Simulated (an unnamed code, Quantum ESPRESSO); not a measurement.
# Band offsets of the GaP/Si(110) superlattice, 5 + 5 layers, a = 5.38 Å, part 4 of 8

Aim: valence and conduction offsets of the GaP/Si(110) superlattice, 5 + 5 layers, a = 5.38 Å from the line-up of mean potentials.

Quantum ESPRESSO 7.5; plane-wave DFT, LDA, GBRV ultrasoft pseudopotentials; geometry and cross-check by the unnamed code with PAW datasets.

So far. Step 2 (Geometry from the unnamed code): The relaxation lowers the energy by 6 meV an atom. Step 3 (Self-consistent run of bulk GaP): The run needed 9 iterations to bring the estimated error under 1e-07 Ry.

### Step 7. SCF with pw.x of bulk Si

System of this step: Si, diamond at a = 5.38 Å. The structure is cubic, space group Fd-3m (No. 227). Conventional cell: a = 5.380 Å, b = 5.380 Å, c = 5.380 Å, α = 90.00°, β = 90.00°, γ = 90.00°. Nearest to Si lie 4 Si at 2.33 Å.

Contents of b.in:

```
&control
  prefix = 'b'
  outdir = './out'
  pseudo_dir = './pseudo'
  calculation = 'scf'
  tprnfor = .true.
/
&system
  ibrav = 0
  nat = 4
  ntyp = 1
  ecutwfc = 40
  ecutrho = 200
  occupations = 'smearing'
  smearing = 'fd'
  degauss = 0.002
/
&electrons
  conv_thr = 1e-07
  mixing_beta = 0.5
  electron_maxstep = 120
/
ATOMIC_SPECIES
  Si  28.0850  si_lda_v1.uspp.F.UPF
CELL_PARAMETERS angstrom
  5.38000000000000 0.00000000000000 0.00000000000000
  0.00000000000000 3.80423448278363 0.00000000000000
  0.00000000000000 0.00000000000000 3.80423448278363
ATOMIC_POSITIONS crystal
  Si  0.000000000000 0.000000000000 0.000000000000
  Si  0.250000000000 0.500000000000 0.000000000000
  Si  0.500000000000 0.500000000000 0.500000000000
  Si  0.750000000000 0.000000000000 0.500000000000
K_POINTS automatic
  6 8 8 0 0 0
```

Command:

```sh
$ OMP_NUM_THREADS=1 mpirun -n 4 pw.x -nk 4 -in b.in > b.out
```

The program printed:

```text
[banner, memory and clock lines left out]
Program PWSCF v.7.5 starts

          URL

     Found identity + ( -0.5000  0.5000  0.5000) symmetry
     This is a supercell, fractional translations are disabled
     Message from routine setup:
     using ibrav=0 with symmetry is DISCOURAGED, use correct ibrav instead

     G-vector sticks info

     bravais-lattice index     =            0
     lattice parameter (alat)  =      10.1667  a.u.
     unit-cell volume          =     525.4283 (a.u.)^3
     number of atoms/cell      =            4
     number of atomic types    =            1
     number of electrons       =        16.00
     number of Kohn-Sham states=           12
     kinetic-energy cutoff     =      40.0000  Ry
     charge density cutoff     =     200.0000  Ry
     scf convergence threshold =      1.0E-07
     mixing beta               =       0.5000
     number of iterations used =            8  plain     mixing
     Exchange-correlation= SLA  PZ   NOGX NOGC
                           (   1   1   0   0   0   0   0)

     celldm(1)=  10.166727  celldm(2)=   0.000000  celldm(3)=   0.000000
     celldm(4)=   0.000000  celldm(5)=   0.000000  celldm(6)=   0.000000

     crystal axes: (cart. coord. in units of alat)
               a(1) = (   1.000000   0.000000   0.000000 )
               a(2) = (   0.000000   0.707107   0.000000 )
               a(3) = (   0.000000   0.000000   0.707107 )

     reciprocal axes: (cart. coord. in units 2 pi/alat)
               b(1) = (  1.000000  0.000000  0.000000 )
               b(2) = (  0.000000  1.414214  0.000000 )
               b(3) = (  0.000000  0.000000  1.414214 )

     PseudoPot. # 1 for Si read from file:
     ./pseudo/si_lda_v1.uspp.F.UPF
     Pseudo is Ultrasoft + core correction, Zval =  4.0
     Generated by new atomic code, or converted to UPF format
     Using radial grid of  899 points,  6 beta functions with:
                l(1) =   0
                l(2) =   0
                l(3) =   1
                l(4) =   1
                l(5) =   2
                l(6) =   2
     Q(r) pseudized with  8 coefficients,  rinner =    0.900   0.900   0.900
                                                       0.900   0.900

     atomic species   valence    mass     pseudopotential
     Si                4.00    28.08500     Si( 1.00)

      8 Sym. Ops. (no inversion) found

   Cartesian axes

     site n.     atom                  positions (alat units)
         1        Si     tau(   1) = (   0.0000000   0.0000000   0.0000000  )
         2        Si     tau(   2) = (   0.2500000   0.3535534   0.0000000  )
         3        Si     tau(   3) = (   0.5000000   0.3535534   0.3535534  )
         4        Si     tau(   4) = (   0.7500000   0.0000000   0.3535534  )

     number of k points=    60  Fermi-Dirac smearing, width (Ry)=  0.0020
                       cart. coord. in units 2pi/alat
        k(    1) = (   0.0000000   0.0000000   0.0000000), wk =   0.0052083
        k(    2) = (   0.0000000   0.0000000   0.1767767), wk =   0.0208333
        k(    3) = (   0.0000000   0.0000000   0.3535534), wk =   0.0208333
        k(    4) = (   0.0000000   0.0000000   0.5303301), wk =   0.0208333
        k(    5) = (   0.0000000   0.0000000  -0.7071068), wk =   0.0104167
        k(    6) = (   0.0000000   0.1767767   0.1767767), wk =   0.0208333
        k(    7) = (   0.0000000   0.1767767   0.3535534), wk =   0.0416667
        k(    8) = (   0.0000000   0.1767767   0.5303301), wk =   0.0416667
        k(    9) = (   0.0000000   0.1767767  -0.7071068), wk =   0.0208333
        k(   10) = (   0.0000000   0.3535534   0.3535534), wk =   0.0208333
        k(   11) = (   0.0000000   0.3535534   0.5303301), wk =   0.0416667
        k(   12) = (   0.0000000   0.3535534  -0.7071068), wk =   0.0208333
        k(   13) = (   0.0000000   0.5303301   0.5303301), wk =   0.0208333
        k(   14) = (   0.0000000   0.5303301  -0.7071068), wk =   0.0208333
        k(   15) = (   0.0000000  -0.7071068  -0.7071068), wk =   0.0052083
        k(   16) = (   0.1666667   0.0000000   0.0000000), wk =   0.0104167
        k(   17) = (   0.1666667   0.0000000   0.1767767), wk =   0.0416667
        k(   18) = (   0.1666667   0.0000000   0.3535534), wk =   0.0416667
        k(   19) = (   0.1666667   0.0000000   0.5303301), wk =   0.0416667
        k(   20) = (   0.1666667   0.0000000  -0.7071068), wk =   0.0208333
        k(   21) = (   0.1666667   0.1767767   0.1767767), wk =   0.0416667
        k(   22) = (   0.1666667   0.1767767   0.3535534), wk =   0.0833333
        k(   23) = (   0.1666667   0.1767767   0.5303301), wk =   0.0833333
        k(   24) = (   0.1666667   0.1767767  -0.7071068), wk =   0.0416667
        k(   25) = (   0.1666667   0.3535534   0.3535534), wk =   0.0416667
        k(   26) = (   0.1666667   0.3535534   0.5303301), wk =   0.0833333
        k(   27) = (   0.1666667   0.3535534  -0.7071068), wk =   0.0416667
        k(   28) = (   0.1666667   0.5303301   0.5303301), wk =   0.0416667
        k(   29) = (   0.1666667   0.5303301  -0.7071068), wk =   0.0416667
        k(   30) = (   0.1666667  -0.7071068  -0.7071068), wk =   0.0104167
        k(   31) = (   0.3333333   0.0000000   0.0000000), wk =   0.0104167
        k(   32) = (   0.3333333   0.0000000   0.1767767), wk =   0.0416667
        k(   33) = (   0.3333333   0.0000000   0.3535534), wk =   0.0416667
        k(   34) = (   0.3333333   0.0000000   0.5303301), wk =   0.0416667
        k(   35) = (   0.3333333   0.0000000  -0.7071068), wk =   0.0208333
        k(   36) = (   0.3333333   0.1767767   0.1767767), wk =   0.0416667
        k(   37) = (   0.3333333   0.1767767   0.3535534), wk =   0.0833333
        k(   38) = (   0.3333333   0.1767767   0.5303301), wk =   0.0833333
        k(   39) = (   0.3333333   0.1767767  -0.7071068), wk =   0.0416667
        k(   40) = (   0.3333333   0.3535534   0.3535534), wk =   0.0416667
        k(   41) = (   0.3333333   0.3535534   0.5303301), wk =   0.0833333
        k(   42) = (   0.3333333   0.3535534  -0.7071068), wk =   0.0416667
        k(   43) = (   0.3333333   0.5303301   0.5303301), wk =   0.0416667
        k(   44) = (   0.3333333   0.5303301  -0.7071068), wk =   0.0416667
        k(   45) = (   0.3333333  -0.7071068  -0.7071068), wk =   0.0104167
        k(   46) = (  -0.5000000   0.0000000   0.0000000), wk =   0.0052083
        k(   47) = (  -0.5000000   0.0000000   0.1767767), wk =   0.0208333
        k(   48) = (  -0.5000000   0.0000000   0.3535534), wk =   0.0208333
        k(   49) = (  -0.5000000   0.0000000   0.5303301), wk =   0.0208333
[...]
8.5448   8.6563   9.8879  10.7031

          k = 0.1667 0.1768 0.5303 (  2242 PWs)   bands (ev):

    -4.3858  -2.7508  -0.5258   1.3749   2.3675   3.8248   4.0924   4.7341
     8.4943   9.2107   9.8473  10.2148

          k = 0.1667 0.1768-0.7071 (  2250 PWs)   bands (ev):

    -3.5485  -3.5484   0.2021   0.2021   3.0858   3.0858   4.3577   4.3578
     8.9193   8.9193   9.8412   9.8412

          k = 0.1667 0.3536 0.3536 (  2244 PWs)   bands (ev):

    -4.6322  -2.2382  -0.6889   1.9386   2.3555   3.1138   3.8945   4.6327
     8.0139   9.5573   9.7569  10.7349

          k = 0.1667 0.3536 0.5303 (  2238 PWs)   bands (ev):

    -3.9730  -2.3440  -0.6991   1.1935   2.0500   3.4577   3.4714   4.0687
     7.6863   8.3786   9.3694  10.8735

          k = 0.1667 0.3536-0.7071 (  2240 PWs)   bands (ev):

    -3.1310  -3.1310   0.0554   0.0554   2.6753   2.6753   3.8466   3.8466
     7.6926   7.6926   9.9095   9.9095

          k = 0.1667 0.5303 0.5303 (  2243 PWs)   bands (ev):

    -3.3082  -1.8373  -1.1991   0.4123   2.0520   3.1960   3.5138   3.5769
     7.3762   7.4699   8.2447   9.5550

          k = 0.1667 0.5303-0.7071 (  2244 PWs)   bands (ev):

    -2.4549  -2.4549  -0.6080  -0.6080   2.5937   2.5937   3.5634   3.5634
     7.1504   7.1504   8.5011   8.5011

          k = 0.1667-0.7071-0.7071 (  2260 PWs)   bands (ev):

    -1.5677  -1.5677  -1.5677  -1.5676   3.0451   3.0451   3.0451   3.0451
     7.5024   7.5024   7.5024   7.5024

          k = 0.3333 0.0000 0.0000 (  2248 PWs)   bands (ev):

    -5.3582  -3.9036   1.2577   3.8199   3.8199   4.2696   5.0724   5.0724
     6.9003   7.9299   8.1605  10.6066

          k = 0.3333 0.0000 0.1768 (  2237 PWs)   bands (ev):

    -5.2235  -3.7906   1.0117   3.3143   3.3568   3.9218   5.1270   5.2911
     7.4338   8.5384   8.8785   9.7707

          k = 0.3333 0.0000 0.3536 (  2237 PWs)   bands (ev):

    -4.8292  -3.4936   0.1783   1.8100   3.1996   4.2116   5.2428   5.4146
     7.9488   8.3878   9.6242  10.0600

          k = 0.3333 0.0000 0.5303 (  2252 PWs)   bands (ev):

    -4.2173  -3.2392  -0.6336   0.4394   3.6445   4.6302   5.1177   5.2693
     8.0311   8.3999   9.6987   9.7855

          k = 0.3333 0.0000-0.7071 (  2254 PWs)   bands (ev):

    -3.5364  -3.5364  -0.5269  -0.5269   4.3807   4.3807   5.0465   5.0465
     8.3715   8.3715   9.6281   9.6296

          k = 0.3333 0.1768 0.1768 (  2242 PWs)   bands (ev):

    -5.0886  -3.6761   0.8682   2.9876   3.0507   3.8528   4.2074   5.7686
     8.2878   9.2283   9.2383   9.5319

          k = 0.3333 0.1768 0.3536 (  2239 PWs)   bands (ev):

    -4.6936  -3.3731   0.1957   1.8338   2.7262   4.0755   4.1115   5.5634
     9.0085   9.0227   9.7604  10.0302

          k = 0.3333 0.1768 0.5303 (  2245 PWs)   bands (ev):

    -4.0802  -3.1057  -0.5769   0.4989   3.1269   4.3118   4.4123   4.9067
     8.6288   8.9550   9.5283   9.6067

          k = 0.3333 0.1768-0.7071 (  2246 PWs)   bands (ev):

    -3.3967  -3.3967  -0.4653  -0.4653   3.8454   3.8454   4.6311   4.6311
     8.4499   8.4499   9.8731   9.8731

          k = 0.3333 0.3536 0.3536 (  2244 PWs)   bands (ev):

    -4.2962  -3.0467   0.0161   1.5664   2.0027   3.0941   4.1629   4.9980
     8.7564   9.4777   9.6551  10.9273

          k = 0.3333 0.3536 0.5303 (  2248 PWs)   bands (ev):

    -3.6769  -2.7227  -0.5259   0.5473   2.1086   3.0154   4.2518   4.2557
     7.9759   8.7548  10.2340  10.8770

          k = 0.3333 0.3536-0.7071 (  2248 PWs)   bands (ev):

    -2.9836  -2.9836  -0.3862  -0.3862   2.6855   2.6855   4.1085   4.1085
     8.0219   8.0219  11.0728  11.0728

          k = 0.3333 0.5303 0.5303 (  2251 PWs)   bands (ev):

    -3.0422  -2.2157  -0.8016   0.1109   1.7499   2.4670   3.4455   3.8620
     7.7062   8.9777   9.5779  11.0876

          k = 0.3333 0.5303-0.7071 (  2246 PWs)   bands (ev):

    -2.3207  -2.3207  -0.6843  -0.6843   2.1528   2.1528   3.3174   3.3174
     8.2173   8.2173  10.1071  10.1071

          k = 0.3333-0.7071-0.7071 (  2252 PWs)   bands (ev):

    -1.4780  -1.4780  -1.4780  -1.4779   2.5269   2.5269   2.5269   2.5269
     8.9695   8.9695   8.9695   8.9695

          k =-0.5000 0.0000 0.0000 (  2236 PWs)   bands (ev):

    -4.7459  -4.7459   2.7756   2.7756   4.3590   4.3590   4.3590   4.3590
     7.3255   7.3255   9.3399   9.3399

          k =-0.5000 0.0000 0.1768 (  2232 PWs)   bands (ev):

    -4.6188  -4.6188   2.2027   2.2027   4.2358   4.2358   4.4448   4.4449
     7.9417   7.9417   9.8880   9.8880

          k =-0.5000 0.0000 0.3536 (  2238 PWs)   bands (ev):

    -4.2563  -4.2563   0.9267   0.9267   4.4241   4.4241   4.6749   4.6749
     8.4946   8.4946   9.9464   9.9464

          k =-0.5000 0.0000 0.5303 (  2252 PWs)   bands (ev):

    -3.7508  -3.7508  -0.2724  -0.2724   4.8339   4.8339   4.9498   4.9499
     8.2243   8.2243   9.5050   9.5050

          k =-0.5000 0.0000-0.7071 (  2208 PWs)   bands (ev):

    -3.4456  -3.4456  -0.8232  -0.8232   5.0829   5.0829   5.0830   5.0830
     7.8277   7.8277   9.5931   9.5932

          k =-0.5000 0.1768 0.1768 (  2230 PWs)   bands (ev):

    -4.4913  -4.4912   1.9748   1.9748   3.4945   3.4945   4.8377   4.8377
     8.6919   8.6919  10.2116  10.2119

          k =-0.5000 0.1768 0.3536 (  2234 PWs)   bands (ev):

    -4.1269  -4.1269   0.9593   0.9593   3.3736   3.3736   5.0390   5.0390
     9.2134   9.2134   9.6178   9.6179

          k =-0.5000 0.1768 0.5303 (  2262 PWs)   bands (ev):

    -3.6168  -3.6168  -0.1995  -0.1995   3.7754   3.7754   5.0113   5.0113
     8.6395   8.6395   9.8813   9.8814

          k =-0.5000 0.1768-0.7071 (  2248 PWs)   bands (ev):

    -3.3065  -3.3065  -0.7478  -0.7478   4.1203   4.1203   4.8152   4.8152
     8.5919   8.5919   9.4018   9.4018

          k =-0.5000 0.3536 0.3536 (  2250 PWs)   bands (ev):

    -3.7554  -3.7554   0.7600   0.7600   2.4167   2.4167   4.9451   4.9451
     8.6897   8.6897  11.1054  11.1056

          k =-0.5000 0.3536 0.5303 (  2260 PWs)   bands (ev):

    -3.2275  -3.2275  -0.0840  -0.0840   2.4837   2.4837   4.4568   4.4568
     8.7025   8.7025  10.3809  10.3809

          k =-0.5000 0.3536-0.7071 (  2236 PWs)   bands (ev):

    -2.8960  -2.8960  -0.6040  -0.6040   2.7534   2.7534   4.0751   4.0751
     9.3448   9.3449   9.3514   9.3514

          k =-0.5000 0.5303 0.5303 (  2240 PWs)   bands (ev):

    -2.6492  -2.6491  -0.3371  -0.3371   1.9215   1.9215   3.6317   3.6317
     9.0981   9.0981  10.8160  10.8160

          k =-0.5000 0.5303-0.7071 (  2252 PWs)   bands (ev):

    -2.2417  -2.2416  -0.7436  -0.7435   2.0317   2.0317   3.1257   3.1257
     9.7569   9.7569  10.1056  10.1057

          k =-0.5000-0.7071-0.7071 (  2248 PWs)   bands (ev):

    -1.4293  -1.4292  -1.4292  -1.4292   2.3061   2.3061   2.3061   2.3061
    10.4926  10.4926  10.4926  11.3280

     the Fermi energy is     6.5203 ev

!    total energy              =     -38.52082457 Ry
     estimated scf accuracy    <          8.3E-10 Ry
     smearing contrib. (-TS)   =      -0.00000023 Ry
     internal energy E=F+TS    =     -38.52082434 Ry

     The total energy is F=E-TS. E is the sum of the following terms:
     one-electron contribution =      10.51900754 Ry
     hartree contribution      =       2.18058790 Ry
     xc contribution           =     -17.31028427 Ry
     ewald contribution        =     -33.91013550 Ry

     convergence has been achieved in   7 iterations

     Forces acting on atoms (cartesian axes, Ry/au):

     atom    1 type  1   force =     0.00000000    0.00000000    0.00000000
     atom    2 type  1   force =     0.00000558    0.00000000    0.00000000
     atom    3 type  1   force =     0.00000000    0.00000000    0.00000000
     atom    4 type  1   force =    -0.00000558    0.00000000    0.00000000

     Total force =     0.000008     Total SCF correction =     0.000006
     SCF correction compared to forces is large: reduce conv_thr to get better values

     XML data file, charge density, pseudopotentials, collected wavefunctions

```

Hardware: 4 MPI ranks of Arm Neoverse V2, shared host.

Read from the output:

| Item | Value |
| --- | --- |
| free energy | -524.1025 eV |
| Fermi energy | 6.520 eV |

(Continued in part 5 of 8.)

[Logs are printed without paths, hosts, clocks, repeated set-up lines and the standing remarks that a program may print on its own settings, such as how far it seeks lower states.]

[Hosts, paths, dates, database ids (printed as entryN), source tags and the programs' standing remarks are cut or masked in the printed files.]

[Maps of the electrostatic potential energy from the unnamed code leave out the sawtooth potential of an applied field or a dipole correction, so their vacuum need not be flat; planar profiles and work functions include it.]
